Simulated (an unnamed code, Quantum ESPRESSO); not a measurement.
# Charging Be(0001), 4 layers, one monolayer of N on fcc sites, part 4 of 5

Aim: potential against charge for Be(0001), 4 layers, one monolayer of N on fcc sites facing a metal electrode, and the capacitance that follows.

Quantum ESPRESSO 7.5; plane-wave DFT, PBE, GBRV ultrasoft pseudopotentials; geometry by the unnamed code with PAW datasets.

So far. Step 8 (SCF with pw.x: charge 0.0272 e): The electrode's potential over the Fermi level goes from 11.408 to 14.739 eV, the far face's from 5.268 to 5.269 eV. Step 8 (SCF with pw.x: charge 0.0272 e): Gauss's law asks for a slope of 180.95 q/A = 1.084 eV/Å in the gap; the run gives 1.085.

**10. SCF with pw.x: constant Fermi level -4.0 eV**

GC-SCF turns the question round: the Fermi level is set (gcscf_mu, against the electrode) and the charge is found.

mu0.in

```
&control
  prefix = 'mu0'
  outdir = './out'
  pseudo_dir = './pseudo'
  calculation = 'scf'
  tprnfor = .true.
/
&system
  ibrav = 0
  nat = 5
  ntyp = 2
  ecutwfc = 40
  ecutrho = 200
  occupations = 'smearing'
  smearing = 'mv'
  degauss = 0.02
  assume_isolated = 'esm'
  esm_bc = 'bc3'
  lgcscf = .true.
  gcscf_mu = -4.0
  gcscf_conv_thr = 0.001
/
&electrons
  conv_thr = 1e-09
  mixing_beta = 0.2
  electron_maxstep = 160
  mixing_mode = 'TF'
  diagonalization = 'rmm-davidson'
  diago_rmm_conv = .false.
  diago_full_acc = .true.
/
ATOMIC_SPECIES
  Be  9.0122  be_pbe_v1.4.uspp.F.UPF
  N   14.0070  n_pbe_v1.2.uspp.F.UPF
CELL_PARAMETERS angstrom
  2.29000000001942 0.00000000000000 0.00000000000000
  1.14500000000971 1.98319817468318 0.00000000000000
  0.00000000000000 0.00000000000000 23.38264500000000
ATOMIC_POSITIONS crystal
  Be  0.666666666667 0.666666666667 -0.079058285609
  Be  -0.000000000000 -0.000000000000 -0.002325520709
  Be  0.666666666667 0.666666666667 0.074038089127
  Be  -0.000000000000 -0.000000000000 0.159999755853
  N   0.333333333333 0.333333333333 0.206494681277
K_POINTS automatic
  12 12 1 0 0 0
```

Command:

```sh
$ OMP_NUM_THREADS=1 mpirun -n 2 pw.x -nk 2 -in mu0.in > mu0.out
```

The log of the run:

```text
[banner, memory and clock lines left out]
Program PWSCF v.7.5 starts
[citation notice left out]

[...]
Message from routine iosys:
[...]
Message from routine setup:
[...]
bravais-lattice index     =            0
     lattice parameter (alat)  =       4.3275  a.u.
     unit-cell volume          =     716.6248 (a.u.)^3
     number of atoms/cell      =            5
     number of atomic types    =            2
     number of electrons       =        21.00
     number of Kohn-Sham states=           15
     kinetic-energy cutoff     =      40.0000  Ry
     charge density cutoff     =     200.0000  Ry
     scf convergence threshold =      1.0E-09
     mixing beta               =       0.2000
     number of iterations used =            8  TF        mixing
     Exchange-correlation= SLA  PW   PBE  PBE
                           (   1   4   3   4   0   0   0)

     Effective Screening Medium Method
     Boundary Conditions: Vacuum-Slab-Metal
     total charge in unit cell        =   0.0000
     grid points for fit at edges     =        4

     >>>>> Grand-Canonical SCF is activated <<<<<
     Initial Total Charge  =     0.000000 e
     Target Fermi Energy   =    -4.000000 eV
     Thr. of Fermi Energy  =     0.001000 eV
     Wave-shift of Kerker  =     0.400000 bohr^-1
     Wave-shift of Hartree =     1.500000 bohr^-1
     Mixing Rate of Fermi  =     0.050000

[...]
PseudoPot. # 1 for Be read from file:
     ./pseudo/be_pbe_v1.4.uspp.F.UPF
     Pseudo is Ultrasoft, Zval =  4.0
     Generated by new atomic code, or converted to UPF format
     Using radial grid of  769 points,  6 beta functions with:
                l(1) =   0
                l(2) =   0
                l(3) =   0
                l(4) =   1
                l(5) =   1
                l(6) =   2
     Q(r) pseudized with 10 coefficients,  rinner =    1.000   1.000   1.000
                                                       1.000   1.000

     PseudoPot. # 2 for N  read from file:
     ./pseudo/n_pbe_v1.2.uspp.F.UPF
     Pseudo is Ultrasoft + core correction, Zval =  5.0
     Generated by new atomic code, or converted to UPF format
     Using radial grid of  729 points,  4 beta functions with:
                l(1) =   0
                l(2) =   0
                l(3) =   1
                l(4) =   1
     Q(r) pseudized with  8 coefficients,  rinner =    0.900   0.900   0.900

     atomic species   valence    mass     pseudopotential
     Be                4.00     9.01220     Be( 1.00)
     N                 5.00    14.00700     N ( 1.00)

      6 Sym. Ops. (no inversion) found

[...]
number of k points=    19  Marzari-Vanderbilt smearing, width (Ry)=  0.0200
[...]
Dense  grid:    34207 G-vectors     FFT dimensions: (  20,  20, 200)

     Smooth grid:    24411 G-vectors     FFT dimensions: (  18,  18, 180)

     Initial potential from superposition of free atoms

     starting charge      20.9994, renormalised to      21.0000

     negative rho (up, down):  9.950E-05 0.000E+00
     Starting wfcs are   24 randomized atomic wfcs

     Self-consistent Calculation

     iteration #  1     ecut=    40.00 Ry     beta= 0.20
     Davidson diagonalization with overlap
     ethr =  1.00E-05,  avg # of iterations = 62.7

     negative rho (up, down):  8.022E-05 0.000E+00

     total energy              =    -132.97363425 Ry
     estimated scf accuracy    <       0.13260960 Ry

     total charge of GC-SCF    =      -0.01012583 e
     the Fermi energy          =      -9.21771653 eV
                        (error :       5.21771653 eV)

     iteration #  2     ecut=    40.00 Ry     beta= 0.20
[...]
negative rho (up, down):  7.334E-05 0.000E+00

[...]
total energy              =    -132.92946083 Ry
     estimated scf accuracy    <       0.01862270 Ry

     total charge of GC-SCF    =      -0.01240928 e
     the Fermi energy          =      -6.59333998 eV
                        (error :       2.59333998 eV)

     iteration #  3     ecut=    40.00 Ry     beta= 0.20
     RMM-DIIS diagonalization
[...]
negative rho (up, down):  8.627E-05 0.000E+00

[...]
total energy              =    -132.89609657 Ry
     estimated scf accuracy    <       0.01360878 Ry

     total charge of GC-SCF    =      -0.02069840 e
     the Fermi energy          =      -5.72495498 eV
                        (error :       1.72495498 eV)

     iteration #  4     ecut=    40.00 Ry     beta= 0.20
     RMM-DIIS diagonalization
     c_bands:  1 eigenvalues not converged
[...]
negative rho (up, down):  7.657E-05 0.000E+00

[...]
total energy              =    -132.90333827 Ry
     estimated scf accuracy    <       0.00160435 Ry

     total charge of GC-SCF    =      -0.01855848 e
     the Fermi energy          =      -3.11499025 eV
                        (error :       0.88500975 eV)

     iteration #  5     ecut=    40.00 Ry     beta= 0.20
[...]
negative rho (up, down):  7.517E-05 0.000E+00

[...]
total energy              =    -132.90161379 Ry
     estimated scf accuracy    <       0.00530893 Ry

     total charge of GC-SCF    =      -0.02022145 e
     the Fermi energy          =      -3.98868592 eV
                        (error :       0.01131408 eV)

     iteration #  6     ecut=    40.00 Ry     beta= 0.20
     RMM-DIIS diagonalization
[...]
negative rho (up, down):  6.170E-05 0.000E+00

[...]
total energy              =    -132.90540291 Ry
     estimated scf accuracy    <       0.00075442 Ry

     total charge of GC-SCF    =      -0.01772410 e
     the Fermi energy          =      -3.23710791 eV
                        (error :       0.76289209 eV)

[...]
iteration # 28     ecut=    40.00 Ry     beta= 0.20
     RMM-DIIS diagonalization
     c_bands:  1 eigenvalues not converged
     c_bands:  2 eigenvalues not converged
     c_bands:  1 eigenvalues not converged
     c_bands:  2 eigenvalues not converged
     c_bands:  2 eigenvalues not converged
[...]
negative rho (up, down):  1.006E-04 0.000E+00

[...]
total energy              =    -132.90457263 Ry
     estimated scf accuracy    <          4.0E-09 Ry

     total charge of GC-SCF    =      -0.01687749 e
     the Fermi energy          =      -3.99947096 eV
                        (error :       0.00052904 eV)

     iteration # 29     ecut=    40.00 Ry     beta= 0.20
     RMM-DIIS diagonalization
     c_bands:  2 eigenvalues not converged
     c_bands:  2 eigenvalues not converged
     c_bands:  2 eigenvalues not converged
     c_bands:  1 eigenvalues not converged
     c_bands:  1 eigenvalues not converged
     c_bands:  2 eigenvalues not converged
[...]
negative rho (up, down):  1.141E-04 0.000E+00

[...]
total energy              =    -132.90458423 Ry
     estimated scf accuracy    <          2.4E-09 Ry

     total charge of GC-SCF    =      -0.01686998 e
     the Fermi energy          =      -3.99942862 eV
                        (error :       0.00057138 eV)

     iteration # 30     ecut=    40.00 Ry     beta= 0.20
[...]
negative rho (up, down):  1.250E-04 0.000E+00

[...]
total energy              =    -132.90459359 Ry
     estimated scf accuracy    <          1.2E-09 Ry

     total charge of GC-SCF    =      -0.01686408 e
     the Fermi energy          =      -3.99967018 eV
                        (error :       0.00032982 eV)

     iteration # 31     ecut=    40.00 Ry     beta= 0.20
     RMM-DIIS diagonalization
     c_bands:  1 eigenvalues not converged
     c_bands:  2 eigenvalues not converged
     c_bands:  1 eigenvalues not converged
[...]
negative rho (up, down):  1.436E-04 0.000E+00

[...]
End of self-consistent calculation

          k = 0.0000 0.0000 0.0000 (  3131 PWs)   bands (ev):

  -103.5398-103.2178-103.1866-103.1550 -21.5485 -13.9733 -12.4537 -10.4625
    -7.5522  -6.3132  -0.9883  -0.9883  -0.5383   0.7979   1.0547

          k = 0.0000 0.0962 0.0000 (  3133 PWs)   bands (ev):

  -103.5390-103.2170-103.1858-103.1542 -21.3672 -13.7749 -12.2512 -10.2617
    -7.3910  -6.0861  -1.6480  -1.1838  -0.4042   1.0486   1.3071

[...]
the Fermi energy is    -3.9999 ev

!    total energy              =    -132.90462196 Ry
     estimated scf accuracy    <          4.5E-10 Ry

!    total charge of GC-SCF    =      -0.01685755 e
     smearing contrib. (-TS)   =       0.00031360 Ry
     internal energy E=F+TS    =    -132.90493556 Ry

     The total energy is F=E-TS. E is the sum of the following terms:
     one-electron contribution =  -10946.97322485 Ry
     hartree contribution      =    5454.96562521 Ry
     xc contribution           =     -25.50152491 Ry
     ewald contribution        =    5384.59923296 Ry
     pot.stat. contrib. (-muN) =       0.00495603 Ry

     convergence has been achieved in  31 iterations

     negative rho (up, down):  1.436E-04 0.000E+00

     Forces acting on atoms (cartesian axes, Ry/au):

     atom    1 type  1   force =     0.00000000    0.00000000   -0.00197219
     atom    2 type  1   force =     0.00000000    0.00000000    0.00199160
     atom    3 type  1   force =     0.00000000    0.00000000   -0.00026386
     atom    4 type  1   force =     0.00000000    0.00000000   -0.00159484
     atom    5 type  2   force =     0.00000000    0.00000000    0.00192934

     Total force =     0.003767     Total SCF correction =     0.000266

[...]
```

Read from the output:

* Fermi energy: -4.000 eV
* charge found by GC-SCF: -0.01686 e
* vacuum line at the lower end of the cell, over the Fermi level: 5.255 eV
* slope of the potential above: -0.6727 eV/Å
* vacuum line at the upper end of the cell, over the Fermi level: 3.999 eV

Electrostatic potential energy of an electron; zero at the Fermi level. Table of potential energy, planar mean by z:

z (Å), potential energy, planar mean (eV) and a bar from the least value:
```
    -11.5        5.3 ###########################
    -11.0        5.3 ###########################
    -10.5        5.3 ###########################
    -10.0        5.3 ###########################
     -9.5        5.3 ###########################
     -9.0        5.3 ###########################
     -8.5        5.3 ###########################
     -8.0        5.3 ###########################
     -7.5        5.3 ###########################
     -7.0        5.3 ###########################
     -6.5        5.3 ###########################
     -6.0        5.3 ###########################
     -5.5        5.3 ###########################
     -5.0        5.2 ###########################
     -4.5        5.2 ###########################
     -4.0        5.1 ###########################
     -3.5        4.7 ##########################
     -3.0        3.2 ########################
     -2.5       -1.7 #################
     -2.0       -7.1 #########
     -1.5       -6.2 ##########
     -1.0       -1.2 #################
     -0.5       -5.4 ###########
      0.0       -7.4 ########
      0.5       -4.0 #############
      1.0       -2.0 ################
      1.5       -7.5 ########
      2.0       -7.4 ########
      2.5       -1.3 #################
      3.0       -1.9 ################
      3.5       -7.9 #######
      4.0       -7.8 #######
      4.5      -11.2 ##
      5.0      -12.9 
      5.5        3.9 #########################
      6.0        7.1 ##############################
      6.5        7.4 ##############################
      7.0        7.1 ##############################
      7.5        6.8 #############################
      8.0        6.5 #############################
      8.5        6.1 ############################
      9.0        5.8 ############################
      9.5        5.5 ###########################
     10.0        5.1 ###########################
     10.5        4.8 ##########################
     11.0        4.5 ##########################
     11.5        4.1 #########################
```

Gauss's law asks for a slope of 180.95 q/A = -0.672 eV/Å in the gap; the run gives -0.673.

**11. SCF with pw.x: constant Fermi level -5.5 eV**

mu1.in, as its differences from the input of step 10:

```diff
@@ -1,3 +1,3 @@
 &control
-  prefix = 'mu0'
+  prefix = 'mu1'
   outdir = './out'
@@ -19,3 +19,3 @@
   lgcscf = .true.
-  gcscf_mu = -4.0
+  gcscf_mu = -5.5
   gcscf_conv_thr = 0.001
```

Command:

```sh
$ OMP_NUM_THREADS=1 mpirun -n 2 pw.x -nk 2 -in mu1.in > mu1.out
```

The log of the run:

```text
[banner, memory and clock lines left out]
Program PWSCF v.7.5 starts
[...]
Message from routine iosys:
[...]
Message from routine setup:
[...]
number of electrons       =        21.00
     number of Kohn-Sham states=           15
     kinetic-energy cutoff     =      40.0000  Ry
     charge density cutoff     =     200.0000  Ry
[...]
number of k points=    19  Marzari-Vanderbilt smearing, width (Ry)=  0.0200
[...]
Dense  grid:    34207 G-vectors     FFT dimensions: (  20,  20, 200)
[...]
negative rho (up, down):  9.950E-05 0.000E+00
     Starting wfcs are   24 randomized atomic wfcs
[...]
negative rho (up, down):  7.994E-05 0.000E+00
[...]
estimated scf accuracy    <       0.11736330 Ry
[...]
the Fermi energy          =      -9.29271653 eV
[...]
negative rho (up, down):  7.302E-05 0.000E+00
[...]
estimated scf accuracy    <       0.01953509 Ry
[...]
the Fermi energy          =      -7.51100265 eV
[...]
negative rho (up, down):  8.479E-05 0.000E+00
[...]
estimated scf accuracy    <       0.01372157 Ry
[...]
the Fermi energy          =      -6.83588874 eV
[...]
negative rho (up, down):  7.405E-05 0.000E+00
[...]
estimated scf accuracy    <       0.00176046 Ry
[...]
the Fermi energy          =      -4.70065055 eV
[...]
negative rho (up, down):  7.286E-05 0.000E+00
[...]
estimated scf accuracy    <       0.00588242 Ry
[...]
the Fermi energy          =      -5.58340173 eV
[...]
negative rho (up, down):  6.028E-05 0.000E+00
[...]
estimated scf accuracy    <       0.00065941 Ry
[...]
the Fermi energy          =      -4.90282880 eV
[...]
negative rho (up, down):  4.634E-05 0.000E+00
[...]
estimated scf accuracy    <       0.00104814 Ry
[...]
the Fermi energy          =      -5.39015933 eV
[...]
negative rho (up, down):  4.136E-05 0.000E+00
[...]
estimated scf accuracy    <       0.00068972 Ry
[...]
the Fermi energy          =      -5.67193103 eV
[...]
negative rho (up, down):  3.520E-05 0.000E+00
[...]
estimated scf accuracy    <       0.00033724 Ry
[...]
the Fermi energy          =      -5.53085541 eV
[...]
negative rho (up, down):  2.592E-05 0.000E+00
[...]
estimated scf accuracy    <       0.00003160 Ry
[...]
the Fermi energy          =      -5.46021069 eV
[...]
negative rho (up, down):  2.177E-05 0.000E+00
[...]
estimated scf accuracy    <       0.00002616 Ry
[...]
the Fermi energy          =      -5.50288118 eV
[...]
negative rho (up, down):  1.648E-05 0.000E+00
[...]
estimated scf accuracy    <       0.00006968 Ry
[...]
the Fermi energy          =      -5.48313566 eV
[...]
negative rho (up, down):  1.097E-05 0.000E+00
[...]
estimated scf accuracy    <       0.00000887 Ry
[...]
the Fermi energy          =      -5.49364884 eV
[...]
negative rho (up, down):  9.918E-06 0.000E+00
[...]
estimated scf accuracy    <       0.00000283 Ry
[...]
the Fermi energy          =      -5.53323998 eV
[...]
negative rho (up, down):  7.095E-06 0.000E+00
[...]
estimated scf accuracy    <       0.00000095 Ry
[...]
the Fermi energy          =      -5.49961950 eV
[...]
negative rho (up, down):  6.017E-06 0.000E+00
[...]
estimated scf accuracy    <       0.00000652 Ry
[...]
the Fermi energy          =      -5.49316227 eV
[...]
negative rho (up, down):  5.904E-06 0.000E+00
[...]
estimated scf accuracy    <       0.00000058 Ry
[...]
the Fermi energy          =      -5.49236813 eV
[...]
negative rho (up, down):  7.518E-06 0.000E+00
[...]
estimated scf accuracy    <       0.00000046 Ry
[...]
the Fermi energy          =      -5.48880312 eV
[...]
negative rho (up, down):  1.661E-05 0.000E+00
[...]
estimated scf accuracy    <       0.00000019 Ry
[...]
the Fermi energy          =      -5.49805047 eV
[...]
negative rho (up, down):  2.350E-05 0.000E+00
[...]
estimated scf accuracy    <       0.00000005 Ry
[...]
the Fermi energy          =      -5.49607851 eV
[...]
negative rho (up, down):  4.705E-05 0.000E+00
[...]
estimated scf accuracy    <       0.00000004 Ry
[...]
the Fermi energy          =      -5.49848977 eV
[...]
negative rho (up, down):  6.933E-05 0.000E+00
[...]
estimated scf accuracy    <       0.00000003 Ry
[...]
the Fermi energy          =      -5.49914576 eV
[...]
negative rho (up, down):  9.015E-05 0.000E+00
[...]
estimated scf accuracy    <       0.00000002 Ry
[...]
the Fermi energy          =      -5.49802668 eV
[...]
negative rho (up, down):  1.355E-04 0.000E+00
[...]
estimated scf accuracy    <          9.3E-09 Ry
[...]
the Fermi energy          =      -5.49854453 eV
[...]
negative rho (up, down):  1.302E-04 0.000E+00
[...]
estimated scf accuracy    <       0.00000001 Ry
[...]
the Fermi energy          =      -5.50023182 eV
[...]
negative rho (up, down):  1.329E-04 0.000E+00
[...]
estimated scf accuracy    <          2.2E-09 Ry
[...]
the Fermi energy          =      -5.49982204 eV
[...]
negative rho (up, down):  1.396E-04 0.000E+00
[...]
estimated scf accuracy    <          2.1E-09 Ry
[...]
the Fermi energy          =      -5.49975716 eV
[...]
negative rho (up, down):  1.456E-04 0.000E+00
[...]
the Fermi energy is    -5.4997 ev
!    total energy              =    -132.90310658 Ry
     estimated scf accuracy    <          7.8E-10 Ry
!    total charge of GC-SCF    =      -0.01065680 e
     smearing contrib. (-TS)   =       0.00033013 Ry
     internal energy E=F+TS    =    -132.90343670 Ry
[...]
one-electron contribution =  -10944.66239981 Ry
     hartree contribution      =    5452.65201602 Ry
     xc contribution           =     -25.49659381 Ry
     ewald contribution        =    5384.59923296 Ry
[...]
convergence has been achieved in  28 iterations
     negative rho (up, down):  1.456E-04 0.000E+00
[...]
Total force =     0.004293     Total SCF correction =     0.000228
[...]
```

This step gave:

- Fermi energy: -5.500 eV
- charge found by GC-SCF: -0.01066 e
- vacuum line at the lower end of the cell, over the Fermi level: 5.256 eV
- slope of the potential above: -0.4253 eV/Å
- vacuum line at the upper end of the cell, over the Fermi level: 5.499 eV

Gauss's law asks for a slope of 180.95 q/A = -0.425 eV/Å in the gap; the run gives -0.425.

(Continued in part 5 of 5.)

[Logs are printed without paths, hosts, clocks, repeated set-up lines and the standing remarks that a program may print on its own settings, such as how far it seeks lower states.]

[Hosts, paths, dates, database ids (printed as entryN), source tags and the programs' standing remarks are cut or masked in the printed files.]

[Maps of the electrostatic potential energy from the unnamed code leave out the sawtooth potential of an applied field or a dipole correction, so their vacuum need not be flat; planar profiles and work functions include it.]
